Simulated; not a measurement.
# Random alloy of the tetragonal HfO2 with Si on Hf sites line, x = 0.1875 (96 atoms) under strain, part 3 of 4

How stiff is random alloy of the tetragonal HfO2 with Si on Hf sites line, x = 0.1875 (96 atoms), and how do its levels respond to strain?

Kohn-Sham DFT, RPBE, PAW (set soft_2), plane waves.

The cell: 26 Hf, 64 O and 6 Si. The Brillouin zone is sampled at Γ only. The levels lack spin–orbit coupling.

So far. Step 7 (Volume -6 %): The relaxation converged after 7 steps, 0.889 eV below its start, with a largest force component of 0.024 eV/Å. Step 7 (Volume -6 %): Volume -6 %: the energy stands 2.15 eV above that of the reference, at a pressure of 11.0 GPa.

**8. Volume +6 %**

The relaxed cell is scaled to another volume.

File input.yaml:

```yaml
crystal:
  lattice:
    - [10.23332, 0.06383, -0.00304]
    - [0.06383, 10.48331, 0.08751]
    - [-0.00313, 0.09015, 10.967]
  atoms:
    [... the 96 atom lines of step 4 ...]
kpoints:
  mp_grid: { grid: [1, 1, 1] }
hamiltonian:
  xc: rpbe
scf:
  occupations: { method: fixed }
output:
  forces: true
  eigenvalues: true
  stress: true
relax:
  f_tol: 0.05
  max_steps: 70
```

On the command line:

```bash
$ dft run input.yaml --threads 4 --pin off --max-ram 8192MiB --backend cpu --events-out ev --progress --plain --runs-dir out
```

Numbers of over 12 decimals in the logs are rounded to 6 here.

What it wrote:

```text
[...]
Crystal: 96 atoms, lattice volume = 1176.404 Å³
Basis set: ecut = 420 eV, 23015 PW (Γ), exchange–correlation on 144×144×150 points (8 copies of the dense FFT grid, shifted against one another)
Bands: 651, of which v1, the nominal top of the filled ones, is band 542 counted from 1 (541 counted from 0)
Symmetry: 1 space group operations
[...]
k-points: 1
[...]
SCF iter   1: F=—  HF=-449486.521378 eV  |F-HF|=—  |Δ(HF+E_count)|=         —  Δρ=5.47e-3  dr2=3.67e-1  ethr=1.77e-3  ⟨swp⟩=5.0  Hψ=2124  notcnv=0  defer=100
[...]
SCF iter   7: F=—  HF=-449486.496352 eV  |F-HF|=—  |Δ(HF+E_count)|=   1.27e-4  Δρ=4.31e-5  dr2=2.27e-5  ethr=9.36e-9  ⟨swp⟩=2.0  Hψ=1070  notcnv=0  defer=107
SCF iter   8: F=-449486.496372 eV  HF=-449486.496367 eV  |F-HF|=5.56e-6  |Δ(HF+E_count)|=   1.46e-5  Δρ=1.42e-5  dr2=2.81e-6  ethr=2.10e-9  ⟨swp⟩=12.0  Hψ=2678  notcnv=0
SCF 1 converged in 8 iterations: F = -449486.496372 eV  dr2 = 2.81e-6
[...]
relax step   1: F+E_penalty+E_count = -449486.49637249 eV  Δ(F+E_penalty+E_count) = +0.000e0 eV  max|allowed force component| = 7.504e-1 eV/Å  Δτ_max = 0.0000 Å  (8 SCF iters, dr2 threshold 6.25e-5 eV, accepted)
[...]
relax step   2: F+E_penalty+E_count = -449486.92233262 eV  Δ(F+E_penalty+E_count) = -4.260e-1 eV  max|allowed force component| = 5.329e-1 eV/Å  Δτ_max = 0.0974 Å  (7 SCF iters, dr2 threshold 3.52e-5 eV, accepted)
[...]
relax step   3: F+E_penalty+E_count = -449487.18204559 eV  Δ(F+E_penalty+E_count) = -2.597e-1 eV  max|allowed force component| = 3.509e-1 eV/Å  Δτ_max = 0.0454 Å  (7 SCF iters, dr2 threshold 1.77e-5 eV, accepted)
relax step   4: F+E_penalty+E_count = -449487.60152353 eV  Δ(F+E_penalty+E_count) = -4.195e-1 eV  max|allowed force component| = 1.954e-1 eV/Å  Δτ_max = 0.2000 Å  (7 SCF iters, dr2 threshold 5.34e-5 eV, accepted)
relax step   5: F+E_penalty+E_count = -449487.75523161 eV  Δ(F+E_penalty+E_count) = -1.537e-1 eV  max|allowed force component| = 8.836e-2 eV/Å  Δτ_max = 0.2000 Å  (7 SCF iters, dr2 threshold 1.18e-5 eV, accepted)
relax step   6: F+E_penalty+E_count = -449487.80456749 eV  Δ(F+E_penalty+E_count) = -4.934e-2 eV  max|allowed force component| = 5.834e-1 eV/Å  Δτ_max = 0.2000 Å  (11 SCF iters, accepted)
relax step   7: F+E_penalty+E_count = -449487.85719125 eV  Δ(F+E_penalty+E_count) = -5.262e-2 eV  max|allowed force component| = 2.659e-1 eV/Å  Δτ_max = 0.0611 Å  (6 SCF iters, dr2 threshold 6.96e-5 eV, accepted)
relax step   8: F+E_penalty+E_count = -449488.04811815 eV  Δ(F+E_penalty+E_count) = -1.909e-1 eV  max|allowed force component| = 1.491e-1 eV/Å  Δτ_max = 0.2000 Å  (7 SCF iters, dr2 threshold 1.47e-5 eV, accepted)
relax step   9: F+E_penalty+E_count = -449488.04066901 eV  Δ(F+E_penalty+E_count) = +7.449e-3 eV  max|allowed force component| = 4.400e-1 eV/Å  Δτ_max = 0.1969 Å  (9 SCF iters, dr2 threshold 4.62e-6 eV, rejected (line search))
relax step  10: F+E_penalty+E_count = -449488.11409929 eV  Δ(F+E_penalty+E_count) = -6.598e-2 eV  max|allowed force component| = 9.055e-2 eV/Å  Δτ_max = 0.0984 Å  (9 SCF iters, accepted)
relax step  11: F+E_penalty+E_count = -449488.13732120 eV  Δ(F+E_penalty+E_count) = -2.322e-2 eV  max|allowed force component| = 1.624e-1 eV/Å  Δτ_max = 0.0961 Å  (8 SCF iters, dr2 threshold 2.58e-6 eV, accepted)
relax step  12: F+E_penalty+E_count = -449488.08136584 eV  Δ(F+E_penalty+E_count) = +5.596e-2 eV  max|allowed force component| = 6.763e-1 eV/Å  Δτ_max = 0.1500 Å  (7 SCF iters, dr2 threshold 9.72e-6 eV, rejected (line search))
relax step  13: F+E_penalty+E_count = -449488.14539973 eV  Δ(F+E_penalty+E_count) = -8.079e-3 eV  max|allowed force component| = 1.909e-1 eV/Å  Δτ_max = 0.0702 Å  (9 SCF iters, accepted)
relax step  14: F+E_penalty+E_count = -449488.15937259 eV  Δ(F+E_penalty+E_count) = -1.397e-2 eV  max|allowed force component| = 4.620e-2 eV/Å  Δτ_max = 0.0501 Å  (5 SCF iters, dr2 threshold 3.64e-5 eV, accepted)
[...]
relax step  15: F+E_penalty+E_count = -449488.15938298 eV  Δ(F+E_penalty+E_count) = -1.039e-5 eV  max|allowed force component| = 4.642e-2 eV/Å  Δτ_max = 0.0000 Å  (5 SCF iters, accepted)
SCF converged after 5 iterations
Free energy (F): -449488.159383 eV
[...]
Internal energy: -449488.159383 eV  (E = F + TS)
E sigma→0 (E₀):  -449488.159383 eV
Fermi energy:    11.498831 eV
[...]
Σ components = -449488.159383   (vs F -449488.159383, Δ=0.00e0)
--- Forces (eV/Å), atoms counted from 1 ---
  atom   1  Hf     0.01788479     0.02482011     0.00845297
  atom   2  Hf     0.00968800    -0.01044263     0.01053828
  atom   3  O      0.00073475     0.00493759    -0.00008058
  atom   4  O      0.00493379     0.01103067    -0.00432285
[...]
atom  96  O      0.01063268     0.00848894    -0.00339356
  max |Σ_I F_I| component: 8.82e-5 eV/Å
--- Stress (GPa, compression-positive) ---
       -3.402270      -0.387009       0.659373
       -0.387009      -5.536499       1.194645
        0.659373       1.194645      -1.779202
  P = ⅓ Tr σ = -3.5727 GPa (-35.727 kbar)
--- Band table (eV) ---
[...]
--- Relaxed structure (15 steps of the walk, 13 accepted, 0 SCFs on fresh bases) ---
  F+E_penalty+E_count = -449488.15938298 eV   max|allowed force component| = 4.642e-2 eV/Å
  atoms:
    - { symbol: Hf, position: [0.211086, 0.399794, 0.125933] }
    - { symbol: Hf, position: [0.268267, 0.084763, 0.402967] }
    - { symbol: O, position: [0.082345, 0.031796, 0.078273] }
    - { symbol: O, position: [0.134176, 0.953107, 0.325958] }
[...]
- { symbol: O, position: [0.626603, 0.767571, 0.655629] }
```

Wall time 6.7 min (4 threads of Arm Neoverse V2, shared host); peak memory 2.2 GiB.

The relaxation converged after 15 steps, 1.66 eV below its start, with a largest force component of 0.046 eV/Å.

Volume +6 %: the energy stands 0.790 eV above that of the reference, at a pressure of -3.57 GPa.

**9. Volume -10 %**

The relaxed cell is scaled to another volume.

Input and log are left out; they have the form of those shown for this kind of step.

Elapsed: 3.7 min, on 4 threads of Arm Neoverse V2, shared host; peak memory 2 GiB.

The relaxation converged after 9 steps, 2.89 eV below its start, with a largest force component of 0.025 eV/Å.

Volume -10 %: the energy stands 6.20 eV above that of the reference, at a pressure of 19.3 GPa.

**10. Stretched by 1 % along x**

The relaxed cell is strained along x alone, which gives the stiffness along x and its coupling to y and z.

input.yaml, the sections that differ from step 8:

```yaml
crystal:
  lattice:
    - [10.13684, 0.0626, -0.00298]
    - [0.06323, 10.28166, 0.08583]
    - [-0.0031, 0.08842, 10.75604]
  atoms:
    [... the 96 atom lines of step 4 ...]
# kpoints, hamiltonian, scf, output, relax: as in step 8
```

What it wrote:

```text
[...]
Crystal: 96 atoms, lattice volume = 1120.913 Å³
Basis set: ecut = 420 eV, 21857 PW (Γ), exchange–correlation on 144×144×144 points (8 copies of the dense FFT grid, shifted against one another)
Bands: 651, of which v1, the nominal top of the filled ones, is band 542 counted from 1 (541 counted from 0)
Symmetry: 1 space group operations
[...]
k-points: 1
[...]
SCF iter   1: F=—  HF=-449488.832921 eV  |F-HF|=—  |Δ(HF+E_count)|=         —  Δρ=5.41e-3  dr2=3.40e-1  ethr=1.77e-3  ⟨swp⟩=5.0  Hψ=2135  notcnv=0  defer=103
[...]
SCF iter   6: F=—  HF=-449488.808443 eV  |F-HF|=—  |Δ(HF+E_count)|=   2.91e-4  Δρ=5.85e-5  dr2=4.98e-5  ethr=3.58e-8  ⟨swp⟩=2.0  Hψ=1064  notcnv=0  defer=107
SCF iter   7: F=-449488.808526 eV  HF=-449488.808523 eV  |F-HF|=3.22e-6  |Δ(HF+E_count)|=   8.02e-5  Δρ=4.19e-5  dr2=1.84e-5  ethr=4.60e-9  ⟨swp⟩=12.0  Hψ=2889  notcnv=0
SCF 1 converged in 7 iterations: F = -449488.808526 eV  dr2 = 1.84e-5
[...]
relax step   1: F+E_penalty+E_count = -449488.80852595 eV  Δ(F+E_penalty+E_count) = +0.000e0 eV  max|allowed force component| = 1.752e-1 eV/Å  Δτ_max = 0.0000 Å  (7 SCF iters, dr2 threshold 6.25e-5 eV, accepted)
[...]
relax step   2: F+E_penalty+E_count = -449488.82459062 eV  Δ(F+E_penalty+E_count) = -1.606e-2 eV  max|allowed force component| = 1.368e-1 eV/Å  Δτ_max = 0.0223 Å  (8 SCF iters, accepted)
[...]
relax step   3: F+E_penalty+E_count = -449488.83585673 eV  Δ(F+E_penalty+E_count) = -1.127e-2 eV  max|allowed force component| = 9.798e-2 eV/Å  Δτ_max = 0.0068 Å  (7 SCF iters, accepted)
relax step   4: F+E_penalty+E_count = -449488.84874097 eV  Δ(F+E_penalty+E_count) = -1.288e-2 eV  max|allowed force component| = 1.362e-1 eV/Å  Δτ_max = 0.0671 Å  (7 SCF iters, dr2 threshold 4.93e-6 eV, accepted)
relax step   5: F+E_penalty+E_count = -449488.85281745 eV  Δ(F+E_penalty+E_count) = -4.076e-3 eV  max|allowed force component| = 2.675e-2 eV/Å  Δτ_max = 0.0206 Å  (5 SCF iters, dr2 threshold 9.52e-6 eV, accepted)
[...]
relax step   6: F+E_penalty+E_count = -449488.85282029 eV  Δ(F+E_penalty+E_count) = -2.846e-6 eV  max|allowed force component| = 2.689e-2 eV/Å  Δτ_max = 0.0000 Å  (4 SCF iters, accepted)
SCF converged after 4 iterations
Free energy (F): -449488.852820 eV
[...]
Internal energy: -449488.852820 eV  (E = F + TS)
E sigma→0 (E₀):  -449488.852820 eV
Fermi energy:    12.312520 eV
[...]
Σ components = -449488.852820   (vs F -449488.852820, Δ=0.00e0)
--- Forces (eV/Å), atoms counted from 1 ---
  atom   1  Hf    -0.00602160     0.01086694     0.00062091
  atom   2  Hf     0.00981756    -0.00312067     0.00570983
  atom   3  O      0.00919220    -0.00765197    -0.00195872
  atom   4  O      0.00366994     0.00169940    -0.00321785
[...]
atom  96  O     -0.00665329    -0.00528730    -0.00698738
  max |Σ_I F_I| component: 1.46e-4 eV/Å
--- Stress (GPa, compression-positive) ---
       -2.618277       0.225997       0.040854
        0.225997      -0.947981       0.049072
        0.040854       0.049073      -0.431254
  P = ⅓ Tr σ = -1.3325 GPa (-13.325 kbar)
--- Band table (eV) ---
[...]
--- Relaxed structure (6 steps of the walk, 6 accepted, 0 SCFs on fresh bases) ---
  F+E_penalty+E_count = -449488.85282029 eV   max|allowed force component| = 2.689e-2 eV/Å
  atoms:
    - { symbol: Hf, position: [0.228076, 0.366307, 0.134273] }
    - { symbol: Hf, position: [0.244876, 0.103722, 0.380281] }
    - { symbol: O, position: [0.085964, 0.018933, 0.069396] }
    - { symbol: O, position: [0.136557, 0.950978, 0.304801] }
[...]
- { symbol: O, position: [0.628388, 0.793143, 0.708769] }
```

Run time: 2.6 min. Hardware: 4 threads; peak memory 2 GiB; 9.9 min of CPU time.

The relaxation converged after 6 steps, 0.0443 eV below its start, with a largest force component of 0.027 eV/Å.

Stretched by 1 % along x: the energy stands 0.0965 eV above that of the reference, at a pressure of -1.33 GPa.

**11. Compressed by 1 % along x**

The relaxed cell is strained along x alone, which gives the stiffness along x and its coupling to y and z.

input.yaml, the sections that differ from step 10:

```yaml
crystal:
  lattice:
    - [9.93612, 0.0626, -0.00298]
    - [0.06197, 10.28166, 0.08583]
    - [-0.00304, 0.08842, 10.75604]
  atoms:
    [... the 96 atom lines of step 4 ...]
# kpoints, hamiltonian, scf, output, relax: as in step 10
```

What it wrote:

```text
[...]
Crystal: 96 atoms, lattice volume = 1098.718 Å³
Basis set: ecut = 420 eV, 21477 PW (Γ), exchange–correlation on 144×144×144 points (8 copies of the dense FFT grid, shifted against one another)
Bands: 651, of which v1, the nominal top of the filled ones, is band 542 counted from 1 (541 counted from 0)
Symmetry: 1 space group operations
[...]
k-points: 1
[...]
SCF iter   1: F=—  HF=-449488.840359 eV  |F-HF|=—  |Δ(HF+E_count)|=         —  Δρ=5.40e-3  dr2=3.34e-1  ethr=1.77e-3  ⟨swp⟩=5.0  Hψ=2138  notcnv=0  defer=104
[...]
SCF iter   7: F=-449488.816638 eV  HF=-449488.816637 eV  |F-HF|=1.49e-6  |Δ(HF+E_count)|=   7.09e-5  Δρ=4.18e-5  dr2=1.76e-5  ethr=3.67e-9  ⟨swp⟩=12.0  Hψ=2848  notcnv=0
SCF 1 converged in 7 iterations: F = -449488.816638 eV  dr2 = 1.76e-5
[...]
relax step   1: F+E_penalty+E_count = -449488.81663833 eV  Δ(F+E_penalty+E_count) = +0.000e0 eV  max|allowed force component| = 1.896e-1 eV/Å  Δτ_max = 0.0000 Å  (7 SCF iters, dr2 threshold 6.25e-5 eV, accepted)
[...]
relax step   2: F+E_penalty+E_count = -449488.83343215 eV  Δ(F+E_penalty+E_count) = -1.679e-2 eV  max|allowed force component| = 1.539e-1 eV/Å  Δτ_max = 0.0211 Å  (8 SCF iters, accepted)
[...]
relax step   3: F+E_penalty+E_count = -449488.84349949 eV  Δ(F+E_penalty+E_count) = -1.007e-2 eV  max|allowed force component| = 1.063e-1 eV/Å  Δτ_max = 0.0063 Å  (7 SCF iters, accepted)
relax step   4: F+E_penalty+E_count = -449488.85352783 eV  Δ(F+E_penalty+E_count) = -1.003e-2 eV  max|allowed force component| = 4.855e-2 eV/Å  Δτ_max = 0.0342 Å  (7 SCF iters, dr2 threshold 5.40e-6 eV, accepted)
[...]
relax step   5: F+E_penalty+E_count = -449488.85352800 eV  Δ(F+E_penalty+E_count) = -1.629e-7 eV  max|allowed force component| = 4.851e-2 eV/Å  Δτ_max = 0.0000 Å  (3 SCF iters, accepted)
SCF converged after 3 iterations
Free energy (F): -449488.853528 eV
[...]
Internal energy: -449488.853528 eV  (E = F + TS)
E sigma→0 (E₀):  -449488.853528 eV
Fermi energy:    12.687339 eV
[...]
--- Forces (eV/Å), atoms counted from 1 ---
  atom   1  Hf    -0.00302554     0.00320908    -0.00175796
  atom   2  Hf    -0.00530809     0.01328681    -0.00738334
  atom   3  O      0.00013893    -0.01020057    -0.00024224
  atom   4  O      0.01792978    -0.00440195    -0.00392646
  atom   5  O      0.00255336    -0.00055888    -0.01504427
  atom   6  O     -0.00661243    -0.00446355     0.00357030
  atom   7  Si    -0.00054063    -0.00579059    -0.00868394
  atom   8  Hf     0.00663595     0.01401560    -0.00940293
  atom   9  O      0.01171799    -0.00070008    -0.00184594
  atom  10  O     -0.01987133    -0.01529669    -0.01215221
  atom  11  O      0.00601177    -0.00341469    -0.00714502
  atom  12  O      0.01890683     0.01309056     0.01092307
  atom  13  Hf     0.00059427    -0.00400236    -0.00357155
  atom  14  Si     0.01056664     0.00219265     0.01821225
[...]
atom  95  O     -0.00508189     0.00777183     0.00034368
  atom  96  O     -0.01268131    -0.00524921     0.00322232
  max |Σ_I F_I| component: 2.24e-4 eV/Å
--- Stress (GPa, compression-positive) ---
        3.033675      -0.213098      -0.006803
       -0.213098       1.112967      -0.046771
       -0.006802      -0.046771       0.724799
  P = ⅓ Tr σ = 1.6238 GPa (16.238 kbar)
--- Band table (eV) ---
[...]
--- Relaxed structure (5 steps of the walk, 5 accepted, 0 SCFs on fresh bases) ---
  F+E_penalty+E_count = -449488.85352800 eV   max|allowed force component| = 4.851e-2 eV/Å
  atoms:
    - { symbol: Hf, position: [0.230600, 0.367804, 0.134373] }
    - { symbol: Hf, position: [0.245396, 0.106940, 0.377501] }
    - { symbol: O, position: [0.089706, 0.019858, 0.066389] }
    - { symbol: O, position: [0.138225, 0.952283, 0.301135] }
[...]
- { symbol: O, position: [0.628808, 0.791651, 0.713529] }
```

The job ended after 2.1 min (4 threads; peak memory 2 GiB).

The relaxation converged after 5 steps, 0.0369 eV below its start, with a largest force component of 0.049 eV/Å.

Compressed by 1 % along x: the energy stands 0.0957 eV above that of the reference, at a pressure of 1.62 GPa.

(Continued in part 4 of 4.)

[Logs are printed without paths, hosts, clocks, repeated set-up lines and the standing remarks that a program may print on its own settings, such as how far it seeks lower states.]

[Hosts, paths, dates, database ids (printed as entryN), source tags and the programs' standing remarks are cut or masked in the printed files.]
